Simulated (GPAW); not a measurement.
Records of electronic-structure calculations. Some values are withheld and marked by numbers in brackets.

```cif
data_bir4
_symmetry_space_group_name_H-M 'P 1'
_symmetry_Int_Tables_number 1
_cell_length_a 2.7153
_cell_length_b 2.7153
_cell_length_c 22.2650
_cell_angle_alpha 90.000
_cell_angle_beta 90.000
_cell_angle_gamma 60.000
_cell_volume 142.16
loop_
_atom_site_label
_atom_site_type_symbol
_atom_site_fract_x
_atom_site_fract_y
_atom_site_fract_z
_atom_site_occupancy
Ir1 Ir 0.00000 0.00000 0.31439 1
Ir2 Ir 0.33333 0.33333 0.41397 1
Ir3 Ir 0.66667 0.66667 0.51245 1
Ir4 Ir 0.00000 0.00000 0.62091 1
B5 B 0.33333 0.33333 0.68038 1
_calc_subject 'Screening of a field by B/Ir(111)'
_calc_method 'GPAW, PAW setups; slab in vacuum (and 2 further levels or steps)'
_calc_program 'GPAW 26.7.0'
_calc_settings_of_one_run 'mode pw, cutoff 500 eV, PBE, k mesh (13, 13), fermi-dirac smearing, smearing width 0.1 eV, nbands 200, dipole on, probe 4.8 Å'
_calc_cost '10 runs, 1.7 h in all on 1 thread of Arm Neoverse V2, shared host (the runs of this entry)'
_calc_notes 'The in-plane lattice was kept as typed, which isn’t the functional’s own and leaves some strain; spin-orbit coupling and temperature are left out.'
_calc_work_function_upper_and_lower_face '4.531 and 5.429 eV'
_calc_dipole_along_the_normal '0.0319 e Å'
_calc_induced_dipole_per_field '[1]'
_calc_out_of_plane_polarisability_per_area_alpha_eps_0_a '11.3 Å'
```

**Question.** What are the withheld values?

[1] induced dipole per field (B/Ir(111)): 0.398 e Å per V/Å. The field induces 0.398 e Å per V/Å, a polarisable thickness α/(ε0 A) of 11.3 Å beside 8.15 Å between the outermost nuclei. A perfect conductor would give the distance between its two image planes; a dielectric of thickness t gives t(1 - 1/ε).

[Logs are printed without paths, hosts, clocks, repeated set-up lines and the standing remarks that a program may print on its own settings, such as how far it seeks lower states.]

[Hosts, paths, dates, database ids (printed as entryN), source tags and the programs' standing remarks are cut or masked in the printed files.]
